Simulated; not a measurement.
# How fast states decay through TeSO6, part 2 of 2

A new crystal, TeSO6: structure, gap and complex bands. It is built by putting S for part of the Te in the TeO3 structure of space group C2/m, with the volume rescaled by atomic radii. The parent structure comes from the Materials Project.

r2SCAN DFT, plane waves, PAW files (the session's first sound run).

So far, gap on path (eV): step 3 (band edges) 3.21.

The structure was built from a prototype and need not be the compound's stable phase.

## 6. Complex bands, plane (001)

The same for the (001) plane, at (0, 0), (0.3333, 0.3333) and (0.5, 0), to see how the decay depends on direction.

Contents of input.yaml:

```yaml
crystal:
  lattice:
    - [4.805593703, 0.0, 0.0]
    - [-2.401219451, 4.162676541, 0.0]
    - [-0.843138969, -1.459720676, 4.850978]
  atoms:
    - { symbol: Te, position: [0.1665429823, 0.8334570177, 0.0] }
    - { symbol: S, position: [0.8335296977, 0.1664703023, 0.0] }
    - { symbol: O, position: [0.0333171144, 0.3878487214, 0.7958836144] }
    - { symbol: O, position: [0.1765535499, 0.2168498538, 0.2059504887] }
    - { symbol: O, position: [0.9267880967, 0.5320328658, 0.2061488381] }
    - { symbol: O, position: [0.4679671342, 0.0732119033, 0.7938511619] }
    - { symbol: O, position: [0.6121512786, 0.9666828856, 0.2041163856] }
    - { symbol: O, position: [0.7831501462, 0.8234464501, 0.7940495113] }
kpoints:
  mp_grid: { grid: [6, 6, 6] }
scf:
  occupations: { method: fixed }
hamiltonian:
  xc: r2scan
output:
  eigenvalues: true
  transmission:
    leads: [[0, 0]]
    kpoints: [[0.0, 0.0], [0.3333, 0.3333], [0.5, 0.0]]
    e_range: [-1.0, 4.21]
    de: 0.13
```

Command:

```bash
dft run input.yaml --threads 2 --pin off --max-ram 4096MiB --backend cpu --events-out ev --progress --plain --runs-dir out
```

Wall time 44 s (2 threads of Arm Neoverse V2, shared host); peak memory 0.79 GiB; 86 s of CPU time.

Numbers from this step:

| Property | Result |
| --- | --- |
| decay constant at the filling level, zone centre | 0.4108 Å⁻¹ |
| decay constant at the filling level, slowest listed point | 0.4109 Å⁻¹ |

K parallel (0, 0); values up to 1.5 1/Å, a degenerate pair printed once or twice; energies at which all values exceed this have no row. Table of Im kz of the slowest decaying states by energy, zero at the highest filled level on the SCF mesh:

```
energy (eV)  decay 1 (Å⁻¹)  decay 2 (Å⁻¹)  decay 3 (Å⁻¹)  decay 4 (Å⁻¹)
      -1.00         0.0587          0.121          0.430          0.508
      -0.61          0.102          0.440          0.448          0.525
      -0.22          0.258          0.313          0.331          0.533
       0.04          0.316          0.541          0.628          0.643
       0.17          0.334          0.588          0.667          0.667
       0.43          0.363          0.649          0.699          0.724
       0.82          0.392          0.705          0.727          0.780
       1.21          0.407          0.741          0.742          0.826
       1.60          0.411          0.752          0.766          0.865
       1.99          0.401          0.756          0.784          0.891
       2.38          0.373          0.755          0.797          0.911
       2.77          0.311          0.750          0.805          0.926
       3.03          0.223          0.744          0.808          0.932
       3.42          0.729          0.810          0.938           1.06
       3.81          0.332          0.703          0.809          0.938
       4.20          0.576          0.660          0.805          0.932
```

K parallel (0.3333, 0.3333); values up to 1.5 1/Å, a degenerate pair printed once or twice; energies at which all values exceed this have no row. The Im kz of the slowest decaying states by energy, zero at the highest filled level on the SCF mesh:

```
energy (eV)  decay 1 (Å⁻¹)  decay 2 (Å⁻¹)  decay 3 (Å⁻¹)  decay 4 (Å⁻¹)
      -1.00          0.254          0.379          0.596          0.612
      -0.61          0.235          0.291          0.423          0.473
      -0.22          0.173          0.263          0.294          0.415
       0.04          0.187          0.369          0.384          0.638
       0.17          0.336          0.416          0.428          0.668
       0.43          0.451          0.484          0.486          0.712
       0.82          0.538          0.543          0.546          0.758
       1.21          0.582          0.587          0.590          0.790
       1.60          0.611          0.615          0.624          0.812
       1.99          0.633          0.634          0.648          0.828
       2.38          0.648          0.648          0.665          0.838
       2.77          0.655          0.659          0.676          0.843
       3.03          0.658          0.663          0.680          0.842
       3.42          0.657          0.667          0.683          0.835
       3.81          0.649          0.665          0.681          0.818
       4.20          0.624          0.658          0.669          0.770
```

K parallel (0.5, 0); values up to 1.5 1/Å, a degenerate pair printed once or twice; energies at which all values exceed this have no row. The Im kz of the slowest decaying states by energy, zero at the highest filled level on the SCF mesh:

```
energy (eV)  decay 1 (Å⁻¹)  decay 2 (Å⁻¹)  decay 3 (Å⁻¹)  decay 4 (Å⁻¹)
      -1.00          0.140          0.251          0.490          0.651
      -0.74         0.0556          0.365          0.439          0.736
      -0.48         0.0484          0.287          0.369          0.435
      -0.22          0.252          0.271          0.472          0.826
       0.04          0.321          0.379          0.522          0.667
       0.30          0.426          0.504          0.611          0.844
       0.56          0.491          0.569          0.679          0.899
       0.82          0.536          0.615          0.736          0.920
       1.08          0.570          0.650          0.788          0.863
       1.34          0.598          0.678          0.831          0.971
       1.60          0.619          0.701          0.842          0.973
       1.86          0.637          0.720          0.839          0.869
       2.12          0.651          0.735          0.816          0.937
       2.38          0.663          0.748          0.802          0.951
       2.64          0.672          0.758          0.789          0.960
       2.90          0.678          0.766          0.775          0.967
       3.16          0.682          0.760          0.771          0.971
       3.42          0.683          0.743          0.772          0.972
       3.68          0.679          0.725          0.768          0.970
       3.94          0.660          0.712          0.756          0.965
       4.20          0.615          0.708          0.727          0.954
```

At the listed wavevectors the last open channel is at -0.09 eV and the next at +3.29 eV on the grid. At +1.60 eV, the grid energy nearest the filling level (the middle of the gap on the SCF mesh), the slowest state at the listed wavevectors decays with κ = 0.411 Å⁻¹, its amplitude falling by e over 2.4 Å; the first such run, plane (010), gave 0.299 Å⁻¹.

## 7. Band edges at another level, cutoff 1380 eV

This step: r2SCAN DFT, plane waves, JTH PAW files.

The edges again with JTH files, at the same atoms. Against that run the cutoff is 1380 eV against 500.

Changes to input.yaml since step 6:

```diff
@@ -2,5 +2,5 @@
   lattice:
-    - [4.805593703, 0.0, 0.0]
-    - [-2.401219451, 4.162676541, 0.0]
-    - [-0.843138969, -1.459720676, 4.850978]
+    - [2.4032201949, -4.1613108459, -0.0418996167]
+    - [2.4032201949, 4.1613108459, -0.0418996167]
+    - [-1.600905669, 0.0, 4.8796266623]
   atoms:
@@ -16,2 +16,3 @@
   mp_grid: { grid: [6, 6, 6] }
+  band_path: { path: [VBM, CBM], npoints: 30 }
 scf:
@@ -20,8 +21,4 @@
   xc: r2scan
+  pseudopotentials: { kind: paw, source: jth }
 output:
   eigenvalues: true
-  transmission:
-    leads: [[0, 0]]
-    kpoints: [[0.0, 0.0], [0.3333, 0.3333], [0.5, 0.0]]
-    e_range: [-1.0, 4.21]
-    de: 0.13
```

Elapsed: 5.5 min, on 2 threads; peak memory 1.8 GiB.

Numbers from this step:

* free energy: -9254.4051 eV
* Fermi energy: 3.647 eV
* gap on the k-mesh: 3.091 eV
* gap on path: 3.091 eV, by band count; negative where bands overlap
* direct gap on path: 3.368 eV
* edge places on path: 0, 1.384 1/A along the path

Electronic bands along the path, in eV, zero at the Fermi level (highest filled level under fixed occupations); v1 is the highest filled band, c1 the lowest empty one:

```
  point     v4     v3     v2     v1    c1    c2    c3
    VBM  -0.63  -0.29  -0.28   0.00  4.25  5.86  7.47
halfway  -0.96  -0.42  -0.27  -0.08  4.30  6.00  7.33
    CBM  -0.94  -0.57  -0.33  -0.28  3.09  5.74  6.84
```

The searched edges give 3.09 eV, as on the mesh.

For the gap on path, step 3 gave 3.21 eV; this run, with r2SCAN JTH and cutoff 1380 eV, gives 3.09 eV.

## 8. Complex bands at another level

This step: r2SCAN DFT, plane waves, JTH PAW files; complex bands by layer matching along the plane's normal.

The complex bands at that level, over its own gap, at (0, 0) and (0.5, 0).

Contents of input.yaml:

```yaml
crystal:
  lattice:
    - [5.135528729, 0.0, 0.0]
    - [-1.577942033, 4.540813856, 0.0]
    - [-0.788971016, 2.270406928, 4.161310846]
  atoms:
    - { symbol: Te, position: [0.0, 0.1665429823, 0.6669140354] }
    - { symbol: S, position: [0.0, 0.8335296977, 0.3329406046] }
    - { symbol: O, position: [0.7958836144, 0.0333171144, 0.354531607] }
    - { symbol: O, position: [0.2059504887, 0.1765535499, 0.0402963039] }
    - { symbol: O, position: [0.2061488381, 0.9267880967, 0.6052447691] }
    - { symbol: O, position: [0.7938511619, 0.4679671342, 0.6052447691] }
    - { symbol: O, position: [0.2041163856, 0.6121512786, 0.354531607] }
    - { symbol: O, position: [0.7940495113, 0.7831501462, 0.0402963039] }
kpoints:
  mp_grid: { grid: [6, 6, 6] }
scf:
  occupations: { method: fixed }
hamiltonian:
  xc: r2scan
  pseudopotentials: { kind: paw, source: jth }
output:
  eigenvalues: true
  transmission:
    leads: [[0, 0]]
    kpoints: [[0.0, 0.0], [0.5, 0.0]]
    e_range: [-1.0, 4.09]
    de: 0.1
```

It took 0.34 s on 2 threads; peak memory 0.22 GiB.

The program refused the input before any cycle.

The program's message: “Error: memory limit exceeded: the `transmission` phase of `transmission` needs 4.23 GiB against the run's memory maximum of 4.00 GiB; largest carriers: transmission 3.27 GiB, source scf tables 0.65 Gi …”

## 9. Results

```
band gap                                         : 3.21 eV
least decay constant at mid-gap, normal to (010) : 0.299 Å⁻¹
least decay constant at mid-gap, normal to (001) : 0.411 Å⁻¹
least decay constant on a mesh, normal to (010)  : 0.299 Å⁻¹
```

**Reading.** With r2SCAN, the slowest decay at the wavevectors tried is κ = 0.299 Å⁻¹, normal to (010). Through such a film the transmission near mid-gap falls as exp(−2κd), a factor of ten every 3.9 Å. The decay depends on direction: 1.4 times faster normal to (001). A free electron under a barrier of half the gap would need a mass of 0.21 mₑ to decay at this rate. The compound is made up by substitution; its stability against other phases and against distortions of the cell's symmetry was not tested. r2SCAN still narrows gaps, if less than LDA and GGA do, while spin-orbit coupling, left out here, narrows them in compounds of heavy elements, so the error in κ can go either way.

[Logs are printed without paths, hosts, clocks, repeated set-up lines and the standing remarks that a program may print on its own settings, such as how far it seeks lower states.]

[Hosts, paths, dates, database ids (printed as entryN), source tags and the programs' standing remarks are cut or masked in the printed files.]

[New means built here by substitution; the compound itself may be known and measured.]
